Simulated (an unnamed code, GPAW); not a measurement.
# STM contrast on V2NO2 MXene bilayer, AA

Wanted: filled- and empty-state images of V2NO2 MXene bilayer, AA, with its work function.

Calculated with GPAW 26.7.0 and the unnamed code; unnamed-code plane waves; layer without images along its normal, relaxation of atoms and in-plane cell, with D3(BJ) dispersion; PAW set soft_1, in the first sound run; inputs show where later runs differ.

### Step 1. The starting structure

The cell holds 10 atoms: 4 O, 4 V and 2 N. Its edges and angles: a = 2.941 Å, b = 2.941 Å, c = 30.043 Å, α = 90.0°, β = 90.0°, γ = 120.0°. Regions: layer 1: V2NO2 MXene, 5 atoms (2 O, 2 V and 1 N); layer 2: V2NO2 MXene, 5 atoms (2 O, 2 V and 1 N). Vacuum lies along c.

### Step 2. Relaxing the atoms

Forces are removed first; all later runs use this geometry.

input.yaml reads:

```yaml
crystal:
  lattice:
    - [2.940652, 0.0, 0.0]
    - [-1.470326, 2.5466793357, 0.0]
    - [0.0, 0.0, 30.0434617317]
  atoms:
    - { symbol: O, position: [0.3333333333, 0.6666666667, 0.2995660114] }
    - { symbol: V, position: [0.6666666667, 0.3333333333, 0.3370304857], spin: 2.0 }
    - { symbol: "N", position: [0.0, 0.0, 0.3756512992] }
    - { symbol: V, position: [0.3333333333, 0.6666666667, 0.4142721128], spin: 2.0 }
    - { symbol: O, position: [0.6666666667, 0.3333333333, 0.451736587] }
    - { symbol: O, position: [0.3333333333, 0.6666666667, 0.548263413] }
    - { symbol: V, position: [0.6666666667, 0.3333333333, 0.5857278872], spin: -2.0 }
    - { symbol: "N", position: [0.0, 0.0, 0.6243487008] }
    - { symbol: V, position: [0.3333333333, 0.6666666667, 0.6629695143], spin: -2.0 }
    - { symbol: O, position: [0.6666666667, 0.3333333333, 0.7004339886] }
  periodic: [true, true, false]
magnetization:
  spin_polarized: true
kpoints:
  mp_grid: { grid: [12, 12, 1] }
hamiltonian:
  xc: pbe
  dispersion: d3bj
  pseudopotentials: { kind: paw, paw: { folder: soft_1 } }
scf:
  occupations: { method: fermi_dirac, width: 0.05 }
relax:
  f_tol: 0.01
  max_steps: 90
  cell: {}
```

Started as:

```console
dft run input.yaml --threads 4 --pin off --max-ram 8192MiB --backend cpu --events-out ev --progress --plain --runs-dir out
```

Numbers of over 12 decimals in the logs are rounded to 6 here.

Output:

```text
Warning: crystal.periodic: the lattice vector that does not repeat stood 0.000° off the slab's normal, 30.043 Å along it as the deck builds it. The run solves the slab on a vector along the normal, 47.887 Å long, with every atom where it was (on the deck's vector they left 18.00 Å outside them, and the widest stretch free of ions among them is 2.90 Å). A fractional position that the run reports is one of the run's ce [...]
crystal.periodic: the lattice vector that does not repeat stood 0.000° off the slab's normal, 30.043 Å along it as the deck builds it. The run solves the slab on a vector along the normal, 47.887 Å long, with every atom where it was (on the deck's vector they left 18.00 Å outside them, and the widest stretch free of ions among them is 2.90 Å). A fractional position that the run reports is one of the run's cell, which [...]
Engine: dft, x86_64-unknown-linux-gnu
Pseudopotentials: kind: paw
Pseudopotential: O, paw, valence charge 6, recommended cutoff 420 eV (normal), soft_1/O.paw
Pseudopotential: V, paw, valence charge 13, recommended cutoff 420 eV (normal), soft_1/V.paw
Pseudopotential: N, paw, valence charge 5, recommended cutoff 420 eV (normal), soft_1/N.paw
Functional definition: PBE
  parameter kappa = 0.804
  parameter beta = 0.066725
  exchange = pbe_x(kappa = kappa, mu = beta*pi^2/3)
  correlation = pbe_c(beta = beta)
Crystal: 10 atoms, lattice volume = 358.620 Å³
Basis set: ecut = 420 eV, 6905 PW (Γ), exchange–correlation on 40×40×648 points (8 copies of the dense FFT grid, shifted against one another)
Bands: 57, of which v1, the nominal top of the filled ones, is band 43 counted from 1 (42 counted from 0)
Symmetry: 6 space group operations
Space group: P3m1 (ITA 156), of the structure as read, at distance tolerance 7.1e-5 Å
Magnetic group: BNS 164.87 (UNI 1317), of the structure as read, at distance tolerance 7.1e-5 Å
k-points: 19 of 144 (time reversal used)
Non-local potential: O, projectors of the file, l = 0: 2, l = 1: 2, l = 2: 1
Non-local potential: V, projectors of the file, l = 0: 3, l = 1: 2, l = 2: 3, l = 3: 1
Non-local potential: N, projectors of the file, l = 0: 2, l = 1: 2, l = 2: 1
PAW form: soft (Blöchl's): semilocal exchange-correlation on the pseudo side does not see the compensation charge
PAW one-centre angular grid: O, 110 points (default); XC on 64 Gauss nodes
PAW one-centre angular grid: V, 590 points (default); XC on 64 Gauss nodes
PAW one-centre angular grid: N, 110 points (default); XC on 64 Gauss nodes
Initial density: superposition of atomic densities (neutral atoms: chi_scale 0, normalization atom)
Starting moments: Σ|m| = 8 μB on 4 of 10 sites
Starting magnetic order: antiferromagnet; an inversion exchanges its spin sublattices: spin-degenerate at every k-point
Initial wavefunctions: pseudopotential atomic-orbital guess
Functional: x = pbe(κ = 0.804, μ = 0.219515), c = pbe(β = 0.066725)
SCF iter   1: F=—  HF=-14707.083231 eV  |F-HF|=—  |Δ(HF+E_count)|=         —  Δρ=5.91e-2 (↑5.91e-2 ↓5.91e-2)  dr2=4.71e1  dr2_m=2.08e0  M=0.000 μB ∫|m|=4.952 μB  β_m=0.30  ethr=3.10e-3  ⟨swp⟩=10.6  Hψ=13446  notcnv=0  defer=3
Mixer restart at iter 1: flushing history
preconditioner: auto → LDOS  [metal: Δε(μ)=0.016 eV  Ē_g=10.619 eV  σ=0.050 eV  W_gap=0.08  n_scr=32 (ndim 8)  ℏωp=14.4 eV  f_vac=0.687  D(μ)=8.56/eV (n_scr^D=30)]
spin=Collinear: LDOS preconditioning applied to the charge; magnetization (m = ρ↑ − ρ↓) channel mixes plain (no charge-response kernel on spin).
SCF iter   2: F=—  HF=-14699.972535 eV  |F-HF|=—  |Δ(HF+E_count)|=    7.11e0  Δρ=3.70e-2 (↑3.70e-2 ↓3.70e-2)  dr2=1.90e1  dr2_m=9.54e-1  M=-0.001 μB ∫|m|=4.907 μB  β_m=0.54  ethr=3.10e-3  ⟨swp⟩=3.9  Hψ=5051  notcnv=0  defer=72
SCF iter   3: F=—  HF=-14695.778760 eV  |F-HF|=—  |Δ(HF+E_count)|=    4.19e0  Δρ=7.51e-3 (↑7.37e-3 ↓7.51e-3)  dr2=1.67e-1  dr2_m=8.26e-2  M=0.000 μB ∫|m|=4.362 μB  β_m=0.60  ethr=3.10e-3  ⟨swp⟩=4.6  Hψ=5880  notcnv=0  defer=90
SCF iter   4: F=—  HF=-14696.491147 eV  |F-HF|=—  |Δ(HF+E_count)|=         —  Δρ=1.89e-2 (↑1.89e-2 ↓1.89e-2)  dr2=1.18e-1  dr2_m=1.14e0  M=0.001 μB ∫|m|=2.067 μB  β_m=0.60  ethr=1.95e-4  ⟨swp⟩=4.2  Hψ=6349  notcnv=0  defer=90
SCF iter   5: F=—  HF=-14696.365760 eV  |F-HF|=—  |Δ(HF+E_count)|=   1.25e-1  Δρ=9.96e-3 (↑9.96e-3 ↓9.91e-3)  dr2=2.21e-2  dr2_m=3.19e-1  M=-0.000 μB ∫|m|=1.485 μB  β_m=0.80  ethr=1.37e-4  ⟨swp⟩=4.1  Hψ=5434  notcnv=0  defer=90
SCF iter   6: F=—  HF=-14696.357346 eV  |F-HF|=—  |Δ(HF+E_count)|=   8.41e-3  Δρ=3.23e-3 (↑3.07e-3 ↓3.23e-3)  dr2=8.32e-3  dr2_m=3.10e-2  M=0.001 μB ∫|m|=0.572 μB  β_m=0.81  ethr=2.57e-5  ⟨swp⟩=5.3  Hψ=6030  notcnv=0  defer=45
SCF iter   7: F=—  HF=-14696.357204 eV  |F-HF|=—  |Δ(HF+E_count)|=   1.42e-4  Δρ=1.29e-3 (↑1.29e-3 ↓1.24e-3)  dr2=6.74e-4  dr2_m=5.05e-3  M=-0.000 μB ∫|m|=0.213 μB  β_m=0.86  ethr=9.68e-6  ⟨swp⟩=3.8  Hψ=5321  notcnv=0  defer=39
SCF iter   8: F=—  HF=-14696.357426 eV  |F-HF|=—  |Δ(HF+E_count)|=   2.21e-4  Δρ=2.44e-4 (↑2.22e-4 ↓2.44e-4)  dr2=9.52e-5  dr2_m=1.54e-4  M=-0.000 μB ∫|m|=0.043 μB  β_m=0.90  ethr=7.84e-7  ⟨swp⟩=3.8  Hψ=5366  notcnv=0  defer=41
SCF iter   9: F=—  HF=-14696.357526 eV  |F-HF|=—  |Δ(HF+E_count)|=   1.01e-4  Δρ=1.56e-4 (↑1.56e-4 ↓1.53e-4)  dr2=1.22e-5  dr2_m=7.51e-5  M=-0.000 μB ∫|m|=0.045 μB  β_m=0.95  ethr=1.11e-7  ⟨swp⟩=3.3  Hψ=5067  notcnv=0  defer=38
SCF iter  10: F=—  HF=-14696.357568 eV  |F-HF|=—  |Δ(HF+E_count)|=   4.18e-5  Δρ=2.23e-4 (↑2.23e-4 ↓2.22e-4)  dr2=1.35e-6  dr2_m=1.63e-4  M=0.000 μB ∫|m|=0.070 μB  β_m=0.95  ethr=1.42e-8  ⟨swp⟩=3.3  Hψ=5167  notcnv=0  defer=38
SCF iter  11: F=—  HF=-14696.357597 eV  |F-HF|=—  |Δ(HF+E_count)|=   2.91e-5  Δρ=2.65e-4 (↑2.65e-4 ↓2.64e-4)  dr2=8.09e-7  dr2_m=2.29e-4  M=0.000 μB ∫|m|=0.083 μB  β_m=0.98  ethr=1.57e-9  ⟨swp⟩=3.4  Hψ=5188  notcnv=0  defer=38
SCF iter  12: F=-14696.357867 eV  HF=-14696.358075 eV  |F-HF|=2.08e-4  |Δ(HF+E_count)|=   4.77e-4  Δρ=6.42e-4 (↑6.37e-4 ↓6.42e-4)  dr2=6.02e-6  dr2_m=1.34e-3  M=0.000 μB ∫|m|=0.203 μB  β_m=0.98  ethr=9.41e-10  ⟨swp⟩=5.4  Hψ=7164  notcnv=0  defer=38
SCF iter  13: F=-14696.359726 eV  HF=-14696.361179 eV  |F-HF|=1.45e-3  |Δ(HF+E_count)|=   3.10e-3  Δρ=1.59e-3 (↑1.59e-3 ↓1.59e-3)  dr2=2.01e-4  dr2_m=8.33e-3  M=0.000 μB ∫|m|=0.525 μB  β_m=0.63  ethr=9.41e-10  ⟨swp⟩=6.1  Hψ=8537  notcnv=0  defer=38
SCF iter  14: F=-14696.364629 eV  HF=-14696.370659 eV  |F-HF|=6.03e-3  |Δ(HF+E_count)|=   9.48e-3  Δρ=2.76e-3 (↑2.76e-3 ↓2.75e-3)  dr2=2.43e-3  dr2_m=2.49e-2  M=0.000 μB ∫|m|=1.090 μB  β_m=0.57  ethr=9.41e-10  ⟨swp⟩=7.3  Hψ=10242  notcnv=0  defer=38
[...]
relax step   7: F+E_penalty+E_count = -14697.30053509 eV  Δ(F+E_penalty+E_count) = -1.687e-4 eV  max|allowed force component| = 6.051e-3 eV/Å  Δτ_max = 0.0033 Å  P = -0.003 N/m  Ω = 348.383 Å³  energy of the carried Pulay correction = +1.081e-2 eV  fix = [c, alpha, beta]  reactions: c -0.000 N/m  (6 SCF iters, dr2 threshold 5.38e-8 eV, accepted)
[...]
relax step   8: F+E_penalty+E_count = -14697.29092016 eV  Δ(F+E_penalty+E_count) = +9.615e-3 eV  max|allowed force component| = 6.031e-3 eV/Å  Δτ_max = 0.0000 Å  P = -0.210 N/m  Ω = 348.383 Å³  fix = [c, alpha, beta]  reactions: c -0.000 N/m  stress off target by 2.10e-1 N/m on what of the cell is left free  SCF on the basis re-selected at this cell (its energy is not comparable with the rows above)  (9 SCF iters)
[...]
relax step   9: F+E_penalty+E_count = -14697.29125814 eV  Δ(F+E_penalty+E_count) = -3.380e-4 eV  max|allowed force component| = 2.913e-4 eV/Å  Δτ_max = 0.0018 Å  P = -0.001 N/m  Ω = 348.118 Å³  energy of the carried Pulay correction = +2.935e-4 eV  fix = [c, alpha, beta]  reactions: c -0.000 N/m  (7 SCF iters, dr2 threshold 2.26e-8 eV, accepted)
iter 1 solved again at ethr=3.25e-8 eV; its pass at ethr=3.10e-3 eV (dr2=2.79e-5 eV) is discarded
SCF iter   1: F=—  HF=-14697.290720 eV  |F-HF|=—  |Δ(HF+E_count)|=         —  Δρ=1.78e-6 (↑1.75e-6 ↓1.78e-6)  dr2=1.71e-8  dr2_m=1.79e-9  M=0.000 μB ∫|m|=3.977 μB  β_m=0.65  ethr=3.25e-8  ⟨swp⟩=7.9  Hψ=24912  notcnv=0
preconditioner: auto → LDOS  [metal: Δε(μ)=0.026 eV  Ē_g=9.128 eV  σ=0.050 eV  W_gap=0.13  n_scr=28 (ndim 8)  ℏωp=14.6 eV  f_vac=0.714  D(μ)=7.51/eV (n_scr^D=30)]
spin=Collinear: LDOS preconditioning applied to the charge; magnetization (m = ρ↑ − ρ↓) channel mixes plain (no charge-response kernel on spin).
SCF iter   2: F=—  HF=-14697.290968 eV  |F-HF|=—  |Δ(HF+E_count)|=   2.48e-4  Δρ=8.15e-7 (↑8.15e-7 ↓8.01e-7)  dr2=5.52e-9  dr2_m=3.58e-11  M=-0.000 μB ∫|m|=3.977 μB  β_m=0.49  ethr=1.98e-11  ⟨swp⟩=6.5  Hψ=8342  notcnv=0
SCF iter   3: F=—  HF=-14697.290968 eV  |F-HF|=—  |Δ(HF+E_count)|=   7.08e-9  Δρ=3.89e-7 (↑3.89e-7 ↓3.82e-7)  dr2=7.88e-10  dr2_m=1.13e-10  M=-0.000 μB ∫|m|=3.977 μB  β_m=0.61  ethr=6.42e-12  ⟨swp⟩=3.1  Hψ=3505  notcnv=0
SCF iter   4: F=—  HF=-14697.290968 eV  |F-HF|=—  |Δ(HF+E_count)|=   3.34e-8  Δρ=1.70e-7 (↑1.70e-7 ↓1.59e-7)  dr2=4.99e-11  dr2_m=6.23e-11  M=0.000 μB ∫|m|=3.977 μB  β_m=0.80  ethr=1.00e-12  ⟨swp⟩=3.4  Hψ=4470  notcnv=0
SCF iter   5: F=—  HF=-14697.290968 eV  |F-HF|=—  |Δ(HF+E_count)|=   7.89e-9  Δρ=4.79e-8 (↑4.21e-8 ↓4.79e-8)  dr2=1.48e-11  dr2_m=3.57e-12  M=-0.000 μB ∫|m|=3.977 μB  β_m=0.75  ethr=1.00e-12  ⟨swp⟩=2.0  Hψ=2694  notcnv=0
SCF iter   6: F=—  HF=-14697.290968 eV  |F-HF|=—  |Δ(HF+E_count)|=  1.27e-10  Δρ=1.95e-8 (↑1.48e-8 ↓1.95e-8)  dr2=1.89e-12  dr2_m=5.88e-13  M=-0.000 μB ∫|m|=3.977 μB  β_m=0.87  ethr=1.00e-12  ⟨swp⟩=2.2  Hψ=2728  notcnv=0
SCF iter   7: F=-14697.290968 eV  HF=-14697.290968 eV  |F-HF|=1.16e-10  |Δ(HF+E_count)|=  1.56e-10  Δρ=2.25e-8 (↑2.08e-8 ↓2.25e-8)  dr2=1.51e-11  dr2_m=4.32e-13  M=0.000 μB ∫|m|=3.977 μB  ethr=1.00e-12  ⟨swp⟩=8.4  Hψ=13936  notcnv=0
the starting moments were not kept: 2 of 4 ended reversed and 2 kept their direction, counting a site from 0.1 of the cell's largest site moment. The largest reversed, site 6 (counted from 0, in the order of the report's site_moments_mub), started with -2.0 μB and closes at +7.2e-1 μB in its sphere.
SCF 10 converged in 7 iterations: F = -14697.290968 eV  dr2 = 1.51e-11
relax step  10: F+E_penalty+E_count = -14697.29096843 eV  Δ(F+E_penalty+E_count) = +2.897e-4 eV  max|allowed force component| = 2.990e-4 eV/Å  Δτ_max = 0.0000 Å  P = -0.005 N/m  Ω = 348.118 Å³  fix = [c, alpha, beta]  reactions: c -0.000 N/m  stress off target by 5.02e-3 N/m on what of the cell is left free  SCF on the basis re-selected at this cell (its energy is not comparable with the rows above)  (7 SCF iters)
basis re-selected at this cell: Δ(F+E_penalty+E_count) = +2.897e-4 eV, ΔP = -0.004 N/m vs the last step (what re-selecting the basis moved, of the pressure what is left beyond the Pulay correction that the steps carried, after the strain that the cell walked since its last selection, with what the two solves' SCF thresholds leave and, on support functions, any second-order correction that the steps lacked; it is no m [...]
SCF converged after 7 iterations
Magnetization: 0.0000 μB (43.0000 up, 43.0000 down)
Absolute magnetization: 3.9767 μB (∫|ρ↑−ρ↓|, with the PAW one-centre terms)
Spin contamination: 1.3411 ħ² per cell (⟨S²⟩ above its minimum at these occupations)
Per-site moments (μB) at R_I (Å): [(0.010084, 0.798349), (0.725488, 0.798349), (0.000157242, 0.847693), (-0.723769, 0.796638), (-0.00853164, 0.796638), (0.00853164, 0.796638), (0.723769, 0.796638), (-0.000157232, 0.847693), (-0.725488, 0.798349), (-0.010084, 0.798349)]
Free energy (F): -14697.290968 eV
Harris-Foulkes:  -14697.290968 eV  (|F-HF|=1.16e-10)
Internal energy: -14697.230079 eV  (E = F + TS)
E sigma→0 (E₀):  -14697.260524 eV
Entropy (-TS):   -0.060890 eV (-6.089 meV/atom)
Fermi energy:    -6.111461 eV
--- Per-component energies (eV) ---
  E_band       = -2403.548627
  E_kinetic    = 2116.796047
  E_local      = -713903.213671  (includes V_loc(G=0)·N_el)
  E_nonlocal   = 596.471684
  E_hartree    = 355470.949284
  E_xc         = -867.529589
  E_vxc        = -1101.183561  (∫ρ·V_xc dr)
  E_paw        = -5403.527682  (= ΣΔE_a)
  E_vpaw       = -1054.328029  (= ΣTr[D̂ρ^β])
  E_aug_tail   = 0.009253  (compensation charges beyond the density's cutoff)
  E_ewald      = 347295.482353
  E_disp       = -2.667758  (pairwise vdW)
  E_smearing   = -0.060890  (= −TS)
  E_closure    = -0.000000  (closes the sum)
  Σ components = -14697.290968   (vs F -14697.290968, Δ=0.00e0)
--- Forces (eV/Å), atoms counted from 1 ---
  atom   1  O      0.00000000    -0.00000000    -0.00009311
  atom   2  V      0.00000000    -0.00000000    -0.00024194
  atom   3  N     -0.00000000     0.00000000    -0.00029737
  atom   4  V      0.00000000     0.00000000     0.00008919
  atom   5  O      0.00000000     0.00000000    -0.00027127
  atom   6  O      0.00000000    -0.00000000     0.00026869
  atom   7  V     -0.00000000    -0.00000000    -0.00008691
  atom   8  N      0.00000000    -0.00000000     0.00029894
  atom   9  V      0.00000000     0.00000000     0.00024178
  atom  10  O      0.00000000     0.00000000     0.00009161
  max |Σ_I F_I| component: 3.99e-7 eV/Å
--- 2D stress c σ (N/m, compression-positive) ---
       -0.005022      -0.000000      -0.000000
       -0.000000      -0.005022       0.000000
       -0.000000       0.000000      -0.000000
  P = ½ c Tr σ = -0.0050 N/m
--- Relaxed structure (8 steps of the walk, 8 accepted, 2 SCFs on fresh bases) ---
  F+E_penalty+E_count = -14697.29096843 eV   max|allowed force component| = 2.990e-4 eV/Å   (the final SCF, on the basis selected at the relaxed cell)
  cell:  # Å, volume = 348.1176 Å³
    - [2.897271, 0, 0]
    - [-1.448636, 2.509111, 0]
    - [0, 0, 47.886923]
  atoms:
    - { symbol: O, position: [0.333333, 0.666667, 0.197569] }
    - { symbol: V, position: [0.666667, 0.333333, 0.217898] }
    - { symbol: N, position: [8.61628721243272e-18, 0, 0.242826] }
    - { symbol: V, position: [0.333333, 0.666667, 0.267774] }
    - { symbol: O, position: [0.666667, 0.333333, 0.287931] }
    - { symbol: O, position: [0.333333, 0.666667, 0.339453] }
    - { symbol: V, position: [0.666667, 0.333333, 0.359609] }
    - { symbol: N, position: [-8.616290093672801e-18, 0, 0.384557] }
    - { symbol: V, position: [0.333333, 0.666667, 0.409486] }
    - { symbol: O, position: [0.666667, 0.333333, 0.429815] }
```

Wall time 2.5 min (4 threads of AMD EPYC 9R14 (Zen 4), shared host); peak memory 1.2 GiB; 9.6 min of CPU time.

The steps of the relaxation:

| step | energy less that of the first step (eV) | largest force component (eV/Å) | volume (Å³) |
| --- | --- | --- | --- |
| 1 | 0.0000 | 2.1670 | 358.62 |
| 2 | -0.7085 | 0.9545 | 353.05 |
| 3 | -0.8813 | 0.1661 | 342.24 |
| 4 | -0.9001 | 0.2008 | 345.57 |
| 5 | -0.9059 | 0.1671 | 347.64 |
| 6 | -0.9091 | 0.0293 | 348.44 |
| 7 | -0.9093 | 0.0061 | 348.38 |
| 8* | -0.8997 | 0.0060 | 348.38 |
| 9 | -0.9000 | 0.0003 | 348.12 |
| 10* | -0.8997 | 0.0003 | 348.12 |

Relaxation steps marked * repeat the geometry before them on a plane-wave basis chosen anew for their cell, so energy and pressure can jump there.

The run keeps the 6 symmetry operations that it works with, so distortions that break them were not tested.

| cell as run | before | after | change |
| --- | --- | --- | --- |
| a (Å) | 2.941 | 2.897 | -1.5 % |
| b (Å) | 2.941 | 2.897 | -1.5 % |

The atoms that moved most (Å, along periodic axes as changes of fractional coordinates times the final cell, across vacuum about the mean position):

| atom | dx | dy | dz | length |
| --- | --- | --- | --- | --- |
| O1 | 0.000 | 0.000 | 0.461 | 0.461 |
| O10 | 0.000 | 0.000 | -0.461 | 0.461 |
| V7 | 0.000 | 0.000 | -0.377 | 0.377 |
| V4 | 0.000 | 0.000 | 0.377 | 0.377 |
| N8 | 0.000 | 0.000 | -0.342 | 0.342 |
| N3 | 0.000 | 0.000 | 0.342 | 0.342 |
| V2 | 0.000 | 0.000 | 0.309 | 0.309 |
| V9 | 0.000 | 0.000 | -0.309 | 0.309 |

Numbers from this step:

* free energy: -14697.2910 eV
* smearing term TS: 0.06089 eV
* absolute magnetization: 3.977 μB
* symmetry operations: 6

Site moment by atom:

| atom | site moment (μB) |
| --- | --- |
| O1 | 0.010 |
| V2 | 0.725 |
| N3 | 0.000 |
| V4 | -0.724 |
| O5 | -0.009 |
| O6 | 0.009 |
| V7 | 0.724 |
| N8 | 0.000 |
| V9 | -0.725 |
| O10 | -0.010 |

The relaxation lowered the energy of the cell by 0.900 eV.

(Continued in part 2 of 3.)

[Logs are printed without paths, hosts, clocks, repeated set-up lines and the standing remarks that a program may print on its own settings, such as how far it seeks lower states.]

[Hosts, paths, dates, database ids (printed as entryN), source tags and the programs' standing remarks are cut or masked in the printed files.]
